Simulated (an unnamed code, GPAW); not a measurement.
# STM contrast on Bi2Se3 quintuple layer monolayer

What would a tunnelling microscope show on Bi2Se3 quintuple layer monolayer?

Method: unnamed-code plane waves; layer without images along its normal, relaxation of atoms and in-plane cell, in the first sound run; inputs show where later runs differ, in GPAW 26.7.0 and the unnamed code.

## 1. The starting structure

The cell holds 5 atoms: 3 Se and 2 Bi. Cell: a = 4.190 Å, b = 4.190 Å, c = 23.200 Å, α = 90.0°, β = 90.0°, γ = 120.0°. Vacuum lies along c.

## 2. Relaxation

The atoms are relaxed first, since the surface dipole, and with it the work function, follows the positions of the outer layers.

File input.yaml:

```yaml
crystal:
  lattice:
    - [4.19, 0.0, 0.0]
    - [-2.095, 3.6286464419, 0.0]
    - [0.0, 0.0, 23.2000000022]
  atoms:
    - { symbol: Se, position: [0.3333333333, 0.6666666667, 0.3448275862] }
    - { symbol: Bi, position: [0.6666666667, 0.3333333333, 0.4159482758] }
    - { symbol: Se, position: [0.0, 0.0, 0.5] }
    - { symbol: Bi, position: [0.3333333333, 0.6666666667, 0.5840517242] }
    - { symbol: Se, position: [0.6666666667, 0.3333333333, 0.6551724138] }
  periodic: [true, true, false]
kpoints:
  mp_grid: { grid: [9, 9, 1] }
hamiltonian:
  xc: pbe
scf:
  occupations: { method: fermi_dirac, width: 0.05 }
relax:
  f_tol: 0.01
  max_steps: 90
  cell: {}
```

Started as:

```sh
> dft run input.yaml --threads 4 --pin off --max-ram 8192MiB --backend cpu --events-out ev --progress --plain --runs-dir out
```

Numbers of over 12 decimals in the logs are rounded to 6 here.

Output:

```text
Warning: crystal.periodic: the lattice vector that does not repeat stood 0.000° off the slab's normal, 23.200 Å along it as the deck builds it. The run solves the slab on a vector along the normal, 38.200 Å long, with every atom where it was (on the deck's vector they left 16.00 Å outside them, and the widest stretch free of ions among them is 1.95 Å). A fractional position that the run reports is one of the run's ce [...]
crystal.periodic: the lattice vector that does not repeat stood 0.000° off the slab's normal, 23.200 Å along it as the deck builds it. The run solves the slab on a vector along the normal, 38.200 Å long, with every atom where it was (on the deck's vector they left 16.00 Å outside them, and the widest stretch free of ions among them is 1.95 Å). A fractional position that the run reports is one of the run's cell, which [...]
Engine: dft, x86_64-unknown-linux-gnu
Pseudopotentials: kind: paw
Pseudopotential: Se, paw, valence charge 16, recommended cutoff 420 eV (normal), Se.paw
Pseudopotential: Bi, paw, valence charge 15, recommended cutoff 420 eV (normal), Bi.paw
Functional definition: PBE
  parameter kappa = 0.804
  parameter beta = 0.066725
  exchange = pbe_x(kappa = kappa, mu = beta*pi^2/3)
  correlation = pbe_c(beta = beta)
Crystal: 5 atoms, lattice volume = 580.794 Å³
Basis set: ecut = 420 eV, 11197 PW (Γ), exchange–correlation on 60×60×512 points (8 copies of the dense FFT grid, shifted against one another)
Bands: 47, of which v1, the nominal top of the filled ones, is band 39 counted from 1 (38 counted from 0)
Symmetry: 12 space group operations
Space group: P-3m1 (ITA 164), of the structure as read, at distance tolerance 8.3e-5 Å
k-points: 12 of 81
Non-local potential: Se, projectors of the file, l = 0: 2, l = 1: 2, l = 2: 3, l = 3: 1
Non-local potential: Bi, projectors of the file, l = 0: 2, l = 1: 2, l = 2: 2, l = 3: 2
PAW form: soft (Blöchl's): semilocal exchange-correlation on the pseudo side does not see the compensation charge
PAW one-centre angular grid: Se, 590 points (default); XC on 64 Gauss nodes
PAW one-centre angular grid: Bi, 590 points (default); XC on 64 Gauss nodes
Initial density: superposition of atomic densities (neutral atoms: chi_scale 0, normalization atom), corrected by the library's trained network
Initial wavefunctions: pseudopotential atomic-orbital guess
Functional: x = pbe(κ = 0.804, μ = 0.219515), c = pbe(β = 0.066725)
SCF iter   1: F=—  HF=-41202.225936 eV  |F-HF|=—  |Δ(HF+E_count)|=         —  Δρ=6.18e-4  dr2=3.83e-3  ethr=1.77e-3  ⟨swp⟩=16.2  Hψ=3300  notcnv=0  defer=2
preconditioner: auto → Resta (q_TF=auto, 1.952 Å⁻¹)  ε∞=1.8  [insulator: Δε(μ)=0.985 eV  Ē_g=8.976 eV  σ=0.050 eV  W_gap=1.00  n_scr=88 (ndim 8)  ℏωp=8.2 eV  f_vac=0.724  D(μ)=0.00/eV (n_scr^D=0)  ε∞_Penn≈1.8  vacuum switching on, ρ_ref=5.8e-3 e/Å³]
SCF iter   2: F=—  HF=-41202.228176 eV  |F-HF|=—  |Δ(HF+E_count)|=   2.24e-3  Δρ=3.72e-4  dr2=4.41e-3  ethr=4.91e-6  ⟨swp⟩=4.8  Hψ=1650  notcnv=0  defer=19
SCF iter   3: F=—  HF=-41202.228200 eV  |F-HF|=—  |Δ(HF+E_count)|=   2.38e-5  Δρ=2.87e-4  dr2=2.85e-3  ethr=4.91e-6  ⟨swp⟩=2.0  Hψ=632  notcnv=0  defer=19
SCF iter   4: F=—  HF=-41202.228099 eV  |F-HF|=—  |Δ(HF+E_count)|=   1.01e-4  Δρ=1.26e-4  dr2=3.89e-4  ethr=3.65e-6  ⟨swp⟩=1.3  Hψ=559  notcnv=0  defer=19
SCF iter   5: F=—  HF=-41202.228159 eV  |F-HF|=—  |Δ(HF+E_count)|=   6.00e-5  Δρ=2.90e-5  dr2=6.68e-6  ethr=4.98e-7  ⟨swp⟩=2.5  Hψ=663  notcnv=0  defer=19
SCF iter   6: F=—  HF=-41202.228009 eV  |F-HF|=—  |Δ(HF+E_count)|=   1.50e-4  Δρ=8.56e-6  dr2=4.81e-7  ethr=8.56e-9  ⟨swp⟩=3.2  Hψ=957  notcnv=0  defer=19
SCF iter   7: F=-41202.228010 eV  HF=-41202.228010 eV  |F-HF|=8.36e-8  |Δ(HF+E_count)|=   1.06e-6  Δρ=3.58e-6  dr2=9.77e-8  ethr=1.28e-10  ⟨swp⟩=7.3  Hψ=2787  notcnv=0
SCF 1 converged in 7 iterations: F = -41202.228010 eV  dr2 = 9.77e-8
  greatest PAW one-centre occupation: 1.000 electrons in one spin orbital (limit 2), on the Se atom at site 4 (counted from 0), in its partial waves of l = 2
relax step   1: F+E_penalty+E_count = -41202.22800993 eV  Δ(F+E_penalty+E_count) = +0.000e0 eV  max|allowed force component| = 5.575e-1 eV/Å  Δτ_max = 0.0000 Å  P = -1.272 N/m  Ω = 580.794 Å³  fix = [c, alpha, beta]  reactions: c -0.000 N/m  (7 SCF iters, dr2 threshold 1.00e-7 eV, accepted)
Crystal: 5 atoms, lattice volume = 582.863 Å³
Basis set: ecut = 420 eV, 11221 PW (Γ), exchange–correlation on 60×60×512 points (8 copies of the dense FFT grid, shifted against one another)
Initial density: handed on by an earlier stage of this run
Initial wavefunctions: those handed on with the density
iter 1 solved again at ethr=1.46e-4 eV; its pass at ethr=3.10e-3 eV (dr2=1.14e-1 eV) is discarded
SCF iter   1: F=—  HF=-41202.238373 eV  |F-HF|=—  |Δ(HF+E_count)|=         —  Δρ=2.49e-3  dr2=1.28e-1  ethr=1.46e-4  ⟨swp⟩=3.6  Hψ=2965  notcnv=0
preconditioner: auto → Resta (q_TF=auto, 1.951 Å⁻¹)  ε∞=1.8  [insulator: Δε(μ)=0.738 eV  Ē_g=9.250 eV  σ=0.050 eV  W_gap=1.00  n_scr=88 (ndim 8)  ℏωp=8.1 eV  f_vac=0.734  D(μ)=0.00/eV (n_scr^D=0)  ε∞_Penn≈1.8  vacuum switching on, ρ_ref=6.2e-3 e/Å³]
SCF iter   2: F=—  HF=-41202.243379 eV  |F-HF|=—  |Δ(HF+E_count)|=   5.01e-3  Δρ=2.40e-3  dr2=2.02e-1  ethr=1.46e-4  ⟨swp⟩=5.0  Hψ=1066  notcnv=0
SCF iter   3: F=—  HF=-41202.220018 eV  |F-HF|=—  |Δ(HF+E_count)|=   2.34e-2  Δρ=1.01e-3  dr2=1.01e-2  ethr=1.46e-4  ⟨swp⟩=3.9  Hψ=892  notcnv=0  defer=4
SCF iter   4: F=—  HF=-41202.218321 eV  |F-HF|=—  |Δ(HF+E_count)|=   1.70e-3  Δρ=2.54e-4  dr2=3.15e-4  ethr=1.29e-5  ⟨swp⟩=2.6  Hψ=800  notcnv=0  defer=6
SCF iter   5: F=—  HF=-41202.218186 eV  |F-HF|=—  |Δ(HF+E_count)|=   1.36e-4  Δρ=7.82e-5  dr2=3.19e-5  ethr=4.04e-7  ⟨swp⟩=3.5  Hψ=1201  notcnv=0  defer=6
SCF iter   6: F=—  HF=-41202.218205 eV  |F-HF|=—  |Δ(HF+E_count)|=   1.89e-5  Δρ=1.85e-5  dr2=2.13e-6  ethr=4.08e-8  ⟨swp⟩=2.2  Hψ=809  notcnv=0  defer=6
SCF iter   7: F=-41202.218206 eV  HF=-41202.218206 eV  |F-HF|=1.72e-8  |Δ(HF+E_count)|=   1.11e-6  Δρ=4.90e-6  dr2=2.05e-7  ethr=6.41e-10  ⟨swp⟩=7.3  Hψ=2613  notcnv=0
SCF 2 converged in 7 iterations: F = -41202.218206 eV  dr2 = 2.05e-7
relax step   2: F+E_penalty+E_count = -41202.21820577 eV  Δ(F+E_penalty+E_count) = +9.804e-3 eV  max|allowed force component| = 6.150e-1 eV/Å  Δτ_max = 0.1928 Å  P = +1.378 N/m  Ω = 582.863 Å³  energy of the carried Pulay correction = -6.809e-5 eV  fix = [c, alpha, beta]  (7 SCF iters, dr2 threshold 5.00e-7 eV, rejected (line search))
Crystal: 5 atoms, lattice volume = 581.484 Å³
iter 1 solved again at ethr=4.61e-5 eV; its pass at ethr=3.10e-3 eV (dr2=3.59e-2 eV) is discarded
SCF iter   1: F=—  HF=-41202.283921 eV  |F-HF|=—  |Δ(HF+E_count)|=         —  Δρ=1.36e-3  dr2=3.28e-2  ethr=4.61e-5  ⟨swp⟩=2.6  Hψ=2748  notcnv=0
preconditioner: auto → Resta (q_TF=auto, 1.952 Å⁻¹)  ε∞=1.8  [insulator: Δε(μ)=0.860 eV  Ē_g=9.100 eV  σ=0.050 eV  W_gap=1.00  n_scr=88 (ndim 8)  ℏωp=8.1 eV  f_vac=0.728  D(μ)=0.00/eV (n_scr^D=0)  ε∞_Penn≈1.8  vacuum switching on, ρ_ref=6.0e-3 e/Å³]
SCF iter   2: F=—  HF=-41202.285629 eV  |F-HF|=—  |Δ(HF+E_count)|=   1.71e-3  Δρ=1.29e-3  dr2=6.00e-2  ethr=4.20e-5  ⟨swp⟩=3.8  Hψ=1003  notcnv=0
SCF iter   3: F=—  HF=-41202.279244 eV  |F-HF|=—  |Δ(HF+E_count)|=   6.38e-3  Δρ=5.75e-4  dr2=2.83e-3  ethr=4.20e-5  ⟨swp⟩=2.8  Hψ=792  notcnv=0
SCF iter   4: F=—  HF=-41202.278830 eV  |F-HF|=—  |Δ(HF+E_count)|=   4.14e-4  Δρ=1.41e-4  dr2=9.81e-5  ethr=3.63e-6  ⟨swp⟩=2.8  Hψ=826  notcnv=0
SCF iter   5: F=—  HF=-41202.278832 eV  |F-HF|=—  |Δ(HF+E_count)|=   1.38e-6  Δρ=4.47e-5  dr2=1.01e-5  ethr=1.26e-7  ⟨swp⟩=2.9  Hψ=1052  notcnv=0
SCF iter   6: F=—  HF=-41202.278832 eV  |F-HF|=—  |Δ(HF+E_count)|=   7.00e-7  Δρ=1.40e-5  dr2=1.16e-6  ethr=1.29e-8  ⟨swp⟩=3.0  Hψ=942  notcnv=0
SCF iter   7: F=—  HF=-41202.278686 eV  |F-HF|=—  |Δ(HF+E_count)|=   1.46e-4  Δρ=3.38e-6  dr2=5.53e-8  ethr=1.48e-9  ⟨swp⟩=3.1  Hψ=1014  notcnv=0
SCF iter   8: F=—  HF=-41202.278686 eV  |F-HF|=—  |Δ(HF+E_count)|=   8.63e-8  Δρ=1.20e-6  dr2=6.89e-9  ethr=7.09e-11  ⟨swp⟩=3.0  Hψ=1097  notcnv=0
SCF iter   9: F=—  HF=-41202.278686 eV  |F-HF|=—  |Δ(HF+E_count)|=   2.37e-8  Δρ=2.05e-7  dr2=2.64e-10  ethr=8.83e-12  ⟨swp⟩=3.0  Hψ=1095  notcnv=0
SCF iter  10: F=—  HF=-41202.278686 eV  |F-HF|=—  |Δ(HF+E_count)|=   1.68e-9  Δρ=5.90e-8  dr2=2.07e-11  ethr=1.00e-12  ⟨swp⟩=2.6  Hψ=934  notcnv=0
SCF iter  11: F=-41202.278686 eV  HF=-41202.278686 eV  |F-HF|=8.00e-11  |Δ(HF+E_count)|=  1.38e-10  Δρ=2.18e-8  dr2=3.89e-12  ethr=1.00e-12  ⟨swp⟩=9.7  Hψ=3389  notcnv=0
SCF 3 converged in 11 iterations: F = -41202.278686 eV  dr2 = 3.89e-12
relax step   3: F+E_penalty+E_count = -41202.27868641 eV  Δ(F+E_penalty+E_count) = -5.068e-2 eV  max|allowed force component| = 6.111e-3 eV/Å  Δτ_max = 0.0887 Å  P = -0.163 N/m  Ω = 581.484 Å³  energy of the carried Pulay correction = -2.273e-5 eV  fix = [c, alpha, beta]  reactions: c -0.000 N/m  (11 SCF iters, accepted)
[...]
relax step   4: F+E_penalty+E_count = -41202.27894283 eV  Δ(F+E_penalty+E_count) = -2.564e-4 eV  max|allowed force component| = 3.015e-3 eV/Å  Δτ_max = 0.0025 Å  P = -0.053 N/m  Ω = 580.191 Å³  energy of the carried Pulay correction = +1.990e-5 eV  fix = [c, alpha, beta]  reactions: c -0.000 N/m  (6 SCF iters, dr2 threshold 2.25e-8 eV, accepted)
[...]
relax step   5: F+E_penalty+E_count = -41202.27900020 eV  Δ(F+E_penalty+E_count) = -5.737e-5 eV  max|allowed force component| = 1.175e-4 eV/Å  Δτ_max = 0.0021 Å  P = +0.000 N/m  Ω = 579.445 Å³  energy of the carried Pulay correction = +4.452e-5 eV  fix = [c, alpha, beta]  reactions: c +0.000 N/m  (6 SCF iters, dr2 threshold 2.35e-9 eV, accepted)
Initial wavefunctions: pseudopotential atomic-orbital guess (no wavefunctions were taken with the density)
iter 1 solved again at ethr=4.04e-7 eV; its pass at ethr=3.10e-3 eV (dr2=3.15e-4 eV) is discarded
SCF iter   1: F=—  HF=-41202.279112 eV  |F-HF|=—  |Δ(HF+E_count)|=         —  Δρ=1.79e-6  dr2=1.06e-8  ethr=4.04e-7  ⟨swp⟩=5.8  Hψ=5280  notcnv=0
eigensolver tolerance schedule: the retry pair's looser diagonalisation over-reported the residual by 29708.95 of it (diagonalisation noise at an unbounded share of the residual, at the tolerance the schedule requests for it); recorded, not acted on — ethr = c·dr2/N_el stays at c = 1.0e-1
preconditioner: auto → Resta (q_TF=auto, 1.953 Å⁻¹)  ε∞=1.8  [insulator: Δε(μ)=0.875 eV  Ē_g=9.114 eV  σ=0.050 eV  W_gap=1.00  n_scr=88 (ndim 8)  ℏωp=8.2 eV  f_vac=0.728  D(μ)=0.00/eV (n_scr^D=0)  ε∞_Penn≈1.8  vacuum switching on, ρ_ref=6.0e-3 e/Å³]
SCF iter   2: F=—  HF=-41202.278954 eV  |F-HF|=—  |Δ(HF+E_count)|=   1.57e-4  Δρ=1.04e-6  dr2=8.27e-9  ethr=1.36e-11  ⟨swp⟩=6.8  Hψ=2477  notcnv=0
SCF iter   3: F=—  HF=-41202.278954 eV  |F-HF|=—  |Δ(HF+E_count)|=   2.74e-9  Δρ=6.29e-7  dr2=2.20e-9  ethr=1.06e-11  ⟨swp⟩=2.0  Hψ=1040  notcnv=0
SCF iter   4: F=—  HF=-41202.278954 eV  |F-HF|=—  |Δ(HF+E_count)|=  6.84e-10  Δρ=5.10e-7  dr2=1.03e-8  ethr=2.82e-12  ⟨swp⟩=3.0  Hψ=1126  notcnv=0  recentre
SCF iter   5: F=—  HF=-41202.278954 eV  |F-HF|=—  |Δ(HF+E_count)|=  8.59e-10  Δρ=1.24e-7  dr2=4.17e-11  ethr=2.82e-12  ⟨swp⟩=3.1  Hψ=1179  notcnv=0
SCF iter   6: F=-41202.278954 eV  HF=-41202.278954 eV  |F-HF|=1.60e-10  |Δ(HF+E_count)|=  1.02e-10  Δρ=3.76e-8  dr2=7.18e-12  ethr=1.00e-12  ⟨swp⟩=9.2  Hψ=3289  notcnv=0
SCF 6 converged in 6 iterations: F = -41202.278954 eV  dr2 = 7.18e-12
relax step   6: F+E_penalty+E_count = -41202.27895444 eV  Δ(F+E_penalty+E_count) = +4.576e-5 eV  max|allowed force component| = 1.260e-4 eV/Å  Δτ_max = 0.0000 Å  P = +0.001 N/m  Ω = 579.445 Å³  fix = [c, alpha, beta]  reactions: c +0.000 N/m  stress off target by 1.23e-3 N/m on what of the cell is left free  SCF on the basis re-selected at this cell (its energy is not comparable with the rows above)  (6 SCF iters)
basis re-selected at this cell: Δ(F+E_penalty+E_count) = +4.576e-5 eV, ΔP = +0.001 N/m vs the last step (what re-selecting the basis moved, of the pressure what is left beyond the Pulay correction that the steps carried, after the strain that the cell walked since its last selection, with what the two solves' SCF thresholds leave and, on support functions, any second-order correction that the steps lacked; it is no m [...]
SCF converged after 6 iterations
Free energy (F): -41202.278954 eV
Harris-Foulkes:  -41202.278954 eV  (|F-HF|=1.60e-10)
Internal energy: -41202.278938 eV  (E = F + TS)
E sigma→0 (E₀):  -41202.278946 eV
Entropy (-TS):   -0.000016 eV (-0.003 meV/atom)
Fermi energy:    -5.494287 eV
--- Per-component energies (eV) ---
  E_band       = -2461.372206
  E_kinetic    = 954.916779
  E_local      = -248472.330415  (includes V_loc(G=0)·N_el)
  E_nonlocal   = -663.353863
  E_hartree    = 123108.537433
  E_xc         = -615.402047
  E_vxc        = -582.646602  (∫ρ·V_xc dr)
  E_paw        = -27059.283919  (= ΣΔE_a)
  E_vpaw       = 84.969522  (= ΣTr[D̂ρ^β])
  E_aug_tail   = -0.002601  (compensation charges beyond the density's cutoff)
  E_ewald      = 111544.639695
  E_smearing   = -0.000016  (= −TS)
  E_closure    = -0.000000  (closes the sum)
  Σ components = -41202.278954   (vs F -41202.278954, Δ=0.00e0)
--- Forces (eV/Å), atoms counted from 1 ---
  atom   1  Se    -0.00000000     0.00000000    -0.00012598
  atom   2  Bi     0.00000000    -0.00000000     0.00007845
  atom   3  Se    -0.00000000     0.00000000     0.00000000
  atom   4  Bi    -0.00000000     0.00000000    -0.00007845
  atom   5  Se     0.00000000    -0.00000000     0.00012598
  max |Σ_I F_I| component: 5.26e-31 eV/Å
--- 2D stress c σ (N/m, compression-positive) ---
        0.001227      -0.000000      -0.000000
        0.000000       0.001227       0.000000
       -0.000000       0.000000       0.000000
  P = ½ c Tr σ = 0.0012 N/m
--- Relaxed structure (5 steps of the walk, 4 accepted, 1 SCFs on fresh bases) ---
  F+E_penalty+E_count = -41202.27895444 eV   max|allowed force component| = 1.260e-4 eV/Å   (the final SCF, on the basis selected at the relaxed cell)
  cell:  # Å, volume = 579.4451 Å³
    - [4.185132, 0.0, 0]
    - [-2.092566, 3.624431, 0]
    - [0, 0, 38.200000]
  atoms:
    - { symbol: Se, position: [0.333333, 0.666667, 0.211624] }
    - { symbol: Bi, position: [0.666667, 0.333333, 0.252510] }
    - { symbol: Se, position: [0, 0, 0.303665] }
    - { symbol: Bi, position: [0.333333, 0.666667, 0.354819] }
    - { symbol: Se, position: [0.666667, 0.333333, 0.395705] }
```

Wall time 17 s (4 threads of AMD EPYC 9R14 (Zen 4), shared host); peak memory 1.2 GiB.

The steps of the relaxation:

```
step  energy less that of the first step (eV)  largest force component (eV/Å)  volume (Å³)
   1                                   0.0000                          0.5575       580.79
   2                                   0.0098                          0.6150       582.86
   3                                  -0.0507                          0.0061       581.48
   4                                  -0.0509                          0.0030       580.19
   5                                  -0.0510                          0.0001       579.45
  6*                                  -0.0509                          0.0001       579.45
```

Relaxation steps marked * repeat the geometry before them on a plane-wave basis chosen anew for their cell, so energy and pressure can jump there. Relaxation step 2 was tried and not accepted.

The run keeps the 12 symmetry operations that it works with, so distortions that break them were not tested.

```
cell as run  before  after  change
      a (Å)   4.190  4.185  -0.1 %
      b (Å)   4.190  4.185  -0.1 %
```

The atoms that moved most (Å, along periodic axes as changes of fractional coordinates times the final cell, across vacuum about the mean position):

```
atom     dx     dy      dz  length
 Se5  0.000  0.000  -0.084   0.084
 Se1  0.000  0.000   0.084   0.084
```

Final coordinates:

```xyz
5
Lattice="4.1851 0.0000 0.0000 -2.0926 3.6244 0.0000 0.0000 0.0000 38.2000" Properties=species:S:1:pos:R:3
Se    0.0000    2.4163    8.0841
Bi    2.0926    1.2081    9.6459
Se    0.0000    0.0000   11.6000
Bi    0.0000    2.4163   13.5541
Se    2.0926    1.2081   15.1159
```

Numbers from this step:

| Item | Value |
| --- | --- |
| free energy | -41202.2790 eV |
| gap by band count | 0.8747 eV |
| symmetry operations | 12 |

The relaxation lowered the energy of the cell by 0.0509 eV.

(Continued in part 2 of 4.)

[Logs are printed without paths, hosts, clocks, repeated set-up lines and the standing remarks that a program may print on its own settings, such as how far it seeks lower states.]

[Hosts, paths, dates, database ids (printed as entryN), source tags and the programs' standing remarks are cut or masked in the printed files.]
